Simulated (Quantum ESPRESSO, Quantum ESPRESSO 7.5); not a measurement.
**Ga2S2, 2 layers, AA' stacking, stepped through the field along the normal**

Wanted: a table for Ga2S2, 2 layers, AA' stacking against the field along the normal, and what can be fitted to it.

Main program and level: Quantum ESPRESSO 7.5; plane-wave DFT, PBE, GBRV ultrasoft pseudopotentials (geometry by pw.x at PBE-D3(BJ), GBRV ultrasoft).

## 1. The structure

The cell holds 8 atoms: 4 S and 4 Ga. Its edges and angles: a = 3.588 Å, b = 3.588 Å, c = 29.078 Å, α = 90.0°, β = 90.0°, γ = 120.0°. It derives from Ga2S2. Vacuum lies along c.

Set-up: Cell and atoms are relaxed without a field with a D3(BJ) correction and then held. Sawtooth field with dipole correction, 17 Å of vacuum in the starting cell, Fermi-Dirac smearing of 0.002 Ry; bands along a path at each field.

Members -0.05, 0.1, -0.1, 0.2, -0.2, 0.3 and -0.3 took the same steps and show in the table alone.

## 2. Variable-cell relaxation of the reference

What the set-up leaves free in this member is relaxed.

Input file ref.relax.in:

```
&control
  prefix = 'ref.relax'
  outdir = './out'
  pseudo_dir = './pseudo'
  nstep = 80
  forc_conv_thr = 0.0004
  calculation = 'vc-relax'
  etot_conv_thr = 1e-06
/
&system
  ibrav = 0
  nat = 8
  ntyp = 2
  ecutwfc = 50
  ecutrho = 250
  vdw_corr = 'grimme-d3'
  dftd3_version = 4
  occupations = 'smearing'
  smearing = 'fd'
  degauss = 0.004
/
&electrons
  conv_thr = 1e-09
  mixing_beta = 0.4
  electron_maxstep = 120
  mixing_mode = 'plain'
/
&ions
/
&cell
  cell_dofree = '2Dxy'
  press_conv_thr = 0.3
/
ATOMIC_SPECIES
  S   32.0600  s_pbe_v1.4.uspp.F.UPF
  Ga  69.7230  ga_pbe_v1.4.uspp.F.UPF
CELL_PARAMETERS angstrom
  3.58800000000000 0.00000000000000 0.00000000000000
  -1.79400000000000 3.10729914877857 0.00000000000000
  0.00000000000000 0.00000000000000 29.07750322076168
ATOMIC_POSITIONS crystal
  S   0.333333333300 0.666666666700 0.292322209905
  Ga  0.000000000000 0.000000000000 0.326691591540
  Ga  0.000000000000 0.000000000000 0.410605261206
  S   0.333333333300 0.666666666700 0.444974642841
  S   0.000000000000 0.000000000000 0.555025357159
  Ga  0.333333333300 0.666666666700 0.589394738794
  Ga  0.333333333300 0.666666666700 0.673308408460
  S   0.000000000000 0.000000000000 0.707677790095
K_POINTS automatic
  12 12 1 0 0 0
```

Launch:

```bash
$ OMP_NUM_THREADS=1 mpirun -n 4 pw.x -nk 4 -in ref.relax.in > ref.relax.out
```

Output:

```text
Program PWSCF v.7.5 starts
[citation notice left out]

     Parallel version (MPI & OpenMP), running on       4 processor cores
     Number of MPI processes:                 4
     Threads/MPI process:                     1

     MPI processes distributed on     1 nodes
[...]
Current dimensions of program PWSCF are:
     Max number of different atomic species (ntypx) = 10
     Max number of k-points (npk) =  40000
     Max angular momentum in pseudopotentials (lmaxx) =  4
     Message from routine setup:
     using ibrav=0 with symmetry is DISCOURAGED, use correct ibrav instead

     K-points division:     npool     =       4
     Subspace diagonalization in iterative solution of the eigenvalue problem:
     a serial algorithm will be used

     G-vector sticks info
     --------------------
     sticks:   dense  smooth     PW     G-vecs:    dense   smooth      PW
     Sum         793     637    187               145897   104539   16797

     Using Slab Decomposition

     bravais-lattice index     =            0
     lattice parameter (alat)  =       6.7803  a.u.
     unit-cell volume          =    2187.7073 (a.u.)^3
     number of atoms/cell      =            8
     number of atomic types    =            2
     number of electrons       =       100.00
     number of Kohn-Sham states=           60
     kinetic-energy cutoff     =      50.0000  Ry
     charge density cutoff     =     250.0000  Ry
     scf convergence threshold =      1.0E-09
     mixing beta               =       0.4000
     number of iterations used =            8  plain     mixing
     energy convergence thresh.=      1.0E-06
     force convergence thresh. =      4.0E-04
     press convergence thresh. =      3.0E-01
     Exchange-correlation=  SLA  PW   PBX  PBC
                           (   1   4   3   4   0   0   0)
     nstep                     =           80

     celldm(1)=   6.780337  celldm(2)=   0.000000  celldm(3)=   0.000000
     celldm(4)=   0.000000  celldm(5)=   0.000000  celldm(6)=   0.000000

     crystal axes: (cart. coord. in units of alat)
               a(1) = (   1.000000   0.000000   0.000000 )
               a(2) = (  -0.500000   0.866025   0.000000 )
               a(3) = (   0.000000   0.000000   8.104098 )

     reciprocal axes: (cart. coord. in units 2 pi/alat)
               b(1) = (  1.000000  0.577350 -0.000000 )
               b(2) = (  0.000000  1.154701  0.000000 )
               b(3) = (  0.000000 -0.000000  0.123394 )

     PseudoPot. # 1 for S  read from file:
     ./pseudo/s_pbe_v1.4.uspp.F.UPF
     Pseudo is Ultrasoft + core correction, Zval =  6.0
     Generated by new atomic code, or converted to UPF format
     Using radial grid of  907 points,  6 beta functions with:
                l(1) =   0
                l(2) =   0
                l(3) =   1
                l(4) =   1
                l(5) =   2
                l(6) =   2
     Q(r) pseudized with  8 coefficients,  rinner =    1.300   1.300   1.300
                                                       1.300   1.300

     PseudoPot. # 2 for Ga read from file:
     ./pseudo/ga_pbe_v1.4.uspp.F.UPF
     Pseudo is Ultrasoft + core correction, Zval = 19.0
     Generated by new atomic code, or converted to UPF format
     Using radial grid of  871 points,  6 beta functions with:
                l(1) =   0
                l(2) =   0
                l(3) =   1
                l(4) =   1
                l(5) =   2
                l(6) =   2
     Q(r) pseudized with  8 coefficients,  rinner =    1.250   1.250   1.250
                                                       1.250   1.250

     atomic species   valence    mass     pseudopotential
     S                 6.00    32.06000     S ( 1.00)
     Ga               19.00    69.72300     Ga( 1.00)

     12 Sym. Ops., with inversion, found ( 6 have fractional translation)

   Cartesian axes

     site n.     atom                  positions (alat units)
         1        S      tau(   1) = (  -0.0000000   0.5773503   2.3690078  )
         2        Ga     tau(   2) = (   0.0000000   0.0000000   2.6475406  )
         3        Ga     tau(   3) = (   0.0000000   0.0000000   3.3275852  )
         4        S      tau(   4) = (  -0.0000000   0.5773503   3.6061181  )
         5        S      tau(   5) = (   0.0000000   0.0000000   4.4979798  )
         6        Ga     tau(   6) = (  -0.0000000   0.5773503   4.7765127  )
         7        Ga     tau(   7) = (  -0.0000000   0.5773503   5.4565573  )
         8        S      tau(   8) = (   0.0000000   0.0000000   5.7350901  )

     --------------------------------------------
     DFT-D3 Dispersion Correction (3-body terms):
     --------------------------------------------
       Reference C6 values for interpolation:

         atom   Coordination number   C6
         S          0.000           268.01
         S          0.995           261.99
         S          1.990           251.62
         Ga         0.000           967.50
         Ga         0.960           843.30
         Ga         1.931           515.75
         Ga         2.923           344.63

       Values used:

         atom   Coordination number  R0_AB[au]  C6      C8
         S          3.117            3.128    251.62  12327.26
         Ga         4.392            3.740    344.63  38742.75
         Ga         4.403            3.740    344.63  38742.74
         S          3.159            3.128    251.62  12327.26
         S          3.159            3.128    251.62  12327.26
         Ga         4.403            3.740    344.63  38742.74
         Ga         4.392            3.740    344.63  38742.75
         S          3.117            3.128    251.62  12327.26

         Molecular C6 ( Ry / a.u.^6 ) =     18918.48

     number of k points=    19  Fermi-Dirac smearing, width (Ry)=  0.0040
                       cart. coord. in units 2pi/alat
        k(    1) = (   0.0000000   0.0000000   0.0000000), wk =   0.0138889
        k(    2) = (   0.0000000   0.0962250   0.0000000), wk =   0.0833333
        k(    3) = (   0.0000000   0.1924501   0.0000000), wk =   0.0833333
        k(    4) = (   0.0000000   0.2886751   0.0000000), wk =   0.0833333
        k(    5) = (   0.0000000   0.3849002   0.0000000), wk =   0.0833333
        k(    6) = (   0.0000000   0.4811252   0.0000000), wk =   0.0833333
        k(    7) = (   0.0000000  -0.5773503   0.0000000), wk =   0.0416667
        k(    8) = (   0.0833333   0.1443376   0.0000000), wk =   0.0833333
        k(    9) = (   0.0833333   0.2405626   0.0000000), wk =   0.1666667
[...]
density =      2.06285 g/cm^3

CELL_PARAMETERS (angstrom)
   3.607564207  -0.000000000   0.000000000
  -1.803782103   3.124242249   0.000000000
   0.000000000   0.000000000  29.077503221

ATOMIC_POSITIONS (crystal)
S                0.3333333333        0.6666666667        0.2909522344
Ga               0.0000000000        0.0000000000        0.3275198297
Ga              -0.0000000000       -0.0000000000        0.4098397606
S                0.3333333333        0.6666666667        0.4462976736
S               -0.0000000000       -0.0000000000        0.5537023264
Ga               0.3333333333        0.6666666667        0.5901602394
Ga               0.3333333333        0.6666666667        0.6724801703
S               -0.0000000000       -0.0000000000        0.7090477656

[...]
NEW-OLD atomic charge density approx. for the potential
     New effective cutoffs (rho, wfc):  249.94   49.98

     negative rho (up, down):  1.511E-04 0.000E+00

     total cpu time spent up to now is      299.0 secs

     per-process dynamical memory:   241.2 Mb

     Self-consistent Calculation

     iteration #  1     ecut=    50.00 Ry     beta= 0.40
     Davidson diagonalization with overlap
     ethr =  1.00E-06,  avg # of iterations =  8.9

     negative rho (up, down):  1.267E-04 0.000E+00

     total cpu time spent up to now is      323.5 secs

     total energy              =   -1758.28096688 Ry
     estimated scf accuracy    <       0.00015282 Ry

[...]
iteration #  9     ecut=    50.00 Ry     beta= 0.40
[...]
negative rho (up, down):  9.570E-05 0.000E+00

[...]
End of self-consistent calculation

[...]
the Fermi energy is     1.7283 ev

!    total energy              =   -1758.28099042 Ry
     estimated scf accuracy    <          4.1E-10 Ry
     smearing contrib. (-TS)   =      -0.00000000 Ry
     internal energy E=F+TS    =   -1758.28099042 Ry

     The total energy is F=E-TS. E is the sum of the following terms:
     one-electron contribution =   -9125.74266754 Ry
     hartree contribution      =    4573.86127796 Ry
     xc contribution           =    -228.04484754 Ry
     ewald contribution        =    3021.78208375 Ry
     DFT-D3 Dispersion         =      -0.13683705 Ry

     convergence has been achieved in   9 iterations

     negative rho (up, down):  9.570E-05 0.000E+00

     Forces acting on atoms (cartesian axes, Ry/au):

     atom    1 type  1   force =     0.00000000    0.00000000   -0.00833351
     atom    2 type  2   force =    -0.00000000    0.00000000   -0.00905655
     atom    3 type  2   force =     0.00000000    0.00000000    0.00918899
     atom    4 type  1   force =     0.00000000   -0.00000000    0.00789066
     atom    5 type  1   force =    -0.00000000   -0.00000000   -0.00789066
     atom    6 type  2   force =    -0.00000000   -0.00000000   -0.00918899
     atom    7 type  2   force =     0.00000000    0.00000000    0.00905655
     atom    8 type  1   force =     0.00000000    0.00000000    0.00833351

     Total force =     0.024420     Total SCF correction =     0.000202

     Computing stress (Cartesian axis) and pressure

     negative rho (up, down):  9.570E-05 0.000E+00
          total   stress  (Ry/bohr**3)                   (kbar)     P=        4.48
  -0.00000202  -0.00000000   0.00000000           -0.30       -0.00        0.00
  -0.00000000  -0.00000202   0.00000000           -0.00       -0.30        0.00
   0.00000000   0.00000000   0.00009532            0.00        0.00       14.02

     Energy error            =      2.6E-03 Ry
     Gradient error          =      9.2E-03 Ry/Bohr
     Cell gradient error     =      3.0E-01 kbar

     number of scf cycles    =   3
     number of bfgs steps    =   2

     enthalpy           old  =   -1758.2784119959 Ry
     enthalpy           new  =   -1758.2809904195 Ry

     CASE: enthalpy          _new < enthalpy          _old

     new trust radius        =       0.0198687992 bohr
     new conv_thr            =       0.0000000002 Ry

     new unit-cell volume =   2214.42757 a.u.^3 (   328.14431 Ang^3 )
     density =      2.06025 g/cm^3

CELL_PARAMETERS (angstrom)
   3.609845104  -0.000000000   0.000000000
  -1.804922552   3.126217564   0.000000000
   0.000000000   0.000000000  29.077503221

ATOMIC_POSITIONS (crystal)
S                0.3333333333        0.6666666667        0.2905906450
Ga               0.0000000000        0.0000000000        0.3274232780
Ga              -0.0000000000        0.0000000000        0.4099474641
S                0.3333333333        0.6666666667        0.4466433203
S               -0.0000000000       -0.0000000000        0.5533566797
Ga               0.3333333333        0.6666666667        0.5900525359
Ga               0.3333333333        0.6666666667        0.6725767220
S               -0.0000000000       -0.0000000000        0.7094093550

[...]
NEW-OLD atomic charge density approx. for the potential
     New effective cutoffs (rho, wfc):  249.93   49.98

     negative rho (up, down):  1.004E-04 0.000E+00

     total cpu time spent up to now is      412.8 secs

     per-process dynamical memory:   241.2 Mb

[...]
!    total energy              =   -1758.28169642 Ry
[...]
Total force =     0.022440     Total SCF correction =     0.000035
[...]
number of bfgs steps    =   3
[...]
new trust radius        =       0.0218556791 bohr
[...]
!    total energy              =   -1758.28380806 Ry
[...]
Total force =     0.002305     Total SCF correction =     0.000046
[...]
number of bfgs steps    =  20
[...]
new trust radius        =       0.0086237156 bohr
[...]
Self-consistent Calculation

     iteration #  1     ecut=    50.00 Ry     beta= 0.40
     Davidson diagonalization with overlap
     ethr =  1.00E-06,  avg # of iterations =  7.0

     negative rho (up, down):  1.001E-04 0.000E+00

     total cpu time spent up to now is     2549.5 secs

     total energy              =   -1758.28347248 Ry
     estimated scf accuracy    <       0.00068610 Ry

[...]
iteration # 11     ecut=    50.00 Ry     beta= 0.40
[...]
negative rho (up, down):  1.022E-04 0.000E+00

[...]
End of self-consistent calculation

          k = 0.0000 0.0000 0.0000 ( 13161 PWs)   bands (ev):

   -93.2090 -93.2090 -93.2089 -93.2089 -93.1922 -93.1922 -93.1922 -93.1922
   -93.1674 -93.1674 -93.1449 -93.1448 -13.8210 -13.8191 -13.6794 -13.6794
   -13.6793 -13.6793 -13.6181 -13.6181 -13.6181 -13.6181 -13.5950 -13.5950
   -13.5950 -13.5950 -13.5521 -13.5413 -13.4457 -13.4457 -13.4457 -13.4457
   -13.0287 -12.9299 -12.6875 -12.6053  -5.7584  -5.5444  -3.2096  -2.6634
    -0.4851  -0.4851  -0.4174  -0.4174  -0.3515  -0.3515  -0.3201  -0.3201
    -0.0287   0.6508   2.8840   3.2452   4.0015   4.1001   5.7475   5.7475
     5.8009   5.8009   6.1186   6.2239

          k =-0.0000 0.0962 0.0000 ( 13109 PWs)   bands (ev):

   -93.2089 -93.2089 -93.2089 -93.2089 -93.1922 -93.1922 -93.1922 -93.1922
   -93.1674 -93.1674 -93.1449 -93.1448 -13.8265 -13.8238 -13.7045 -13.7014
   -13.6772 -13.6771 -13.6707 -13.6669 -13.6140 -13.6139 -13.5980 -13.5979
   -13.5927 -13.5926 -13.5166 -13.5121 -13.4463 -13.4462 -13.4362 -13.4361
   -12.9281 -12.8317 -12.6058 -12.5247  -5.7000  -5.4975  -3.1794  -2.6927
    -0.9871  -0.9306  -0.8368  -0.8068  -0.5999  -0.5275  -0.4536  -0.4168
     0.1131   0.6797   3.3017   3.5889   4.3820   4.4784   5.4138   5.4929
     5.8854   5.9313   6.2108   6.3189

          k =-0.0000 0.1923 0.0000 ( 13105 PWs)   bands (ev):

   -93.2089 -93.2089 -93.2089 -93.2089 -93.1922 -93.1922 -93.1922 -93.1922
   -93.1674 -93.1674 -93.1449 -93.1448 -13.8508 -13.8455 -13.7488 -13.7405
   -13.7325 -13.7324 -13.6726 -13.6725 -13.6038 -1
[key lines of the parts left out:]
total energy              =   -1758.28381183 Ry
the Fermi energy is     1.7490 ev
convergence has been achieved in  10 iterations
```

Run time: 52 min. Hardware: 4 MPI ranks of Arm Neoverse V1, shared host; peak memory 1.4 GiB.

Step by step (22 of 25):

| step | energy less that of the first step (eV) | largest force (eV/Å) | volume (Å³) |
| --- | --- | --- | --- |
| 1 | 0.0000 | 0.8483 | 324.18 |
| 2 | -0.0853 | 0.5287 | 325.97 |
| 3 | -0.1204 | 0.2363 | 327.73 |
| 4 | -0.1300 | 0.2591 | 328.14 |
| 6 | -0.1501 | 0.0924 | 328.19 |
| 7 | -0.1527 | 0.0214 | 327.67 |
| 8 | -0.1536 | 0.0514 | 327.11 |
| 9 | -0.1544 | 0.0613 | 326.50 |
| 10 | -0.1553 | 0.0560 | 325.58 |
| 11 | -0.1557 | 0.0307 | 324.76 |
| 12 | -0.1558 | 0.0161 | 324.67 |
| 14 | -0.1560 | 0.0384 | 324.74 |
| 15 | -0.1561 | 0.0486 | 324.78 |
| 16 | -0.1563 | 0.0579 | 324.81 |
| 17 | -0.1566 | 0.0658 | 324.85 |
| 18 | -0.1571 | 0.0712 | 324.87 |
| 19 | -0.1576 | 0.0713 | 324.85 |
| 20 | -0.1583 | 0.0606 | 324.78 |
| 22 | -0.1588 | 0.0163 | 324.55 |
| 23 | -0.1588 | 0.0041 | 324.49 |
| 24 | -0.1588 | 0.0010 | 324.47 |
| 25 | -0.1590 | 0.0008 | 324.47 |

| cell as run | before | after | change |
| --- | --- | --- | --- |
| a (Å) | 3.588 | 3.590 | +0.0 % |
| b (Å) | 3.588 | 3.590 | +0.0 % |

The atoms that moved most (Å, along periodic axes as changes of fractional coordinates times the final cell, across vacuum about the mean position):

| atom | dx | dy | dz | length |
| --- | --- | --- | --- | --- |
| S8 | 0.000 | 0.000 | 0.169 | 0.169 |
| S1 | 0.000 | 0.000 | -0.169 | 0.169 |
| Ga2 | 0.000 | 0.000 | -0.074 | 0.074 |
| Ga7 | 0.000 | 0.000 | 0.074 | 0.074 |
| Ga3 | 0.000 | 0.000 | -0.063 | 0.063 |
| Ga6 | 0.000 | 0.000 | 0.063 | 0.063 |
| S4 | 0.000 | 0.000 | 0.029 | 0.029 |
| S5 | 0.000 | 0.000 | -0.029 | 0.029 |

 The last row is no step: it is a fresh SCF in the final cell with a new plane-wave basis, -0 meV from the row before.

This step gave:

```
free energy  : -23922.6702 eV
Fermi energy : 1.757 eV
```

(Continued in part 2 of 4.)

[Logs are printed without paths, hosts, clocks, repeated set-up lines and the standing remarks that a program may print on its own settings, such as how far it seeks lower states.]

[Hosts, paths, dates, database ids (printed as entryN), source tags and the programs' standing remarks are cut or masked in the printed files.]

[Maps of the electrostatic potential energy from the unnamed code leave out the sawtooth potential of an applied field or a dipole correction, so their vacuum need not be flat; planar profiles and work functions include it.]
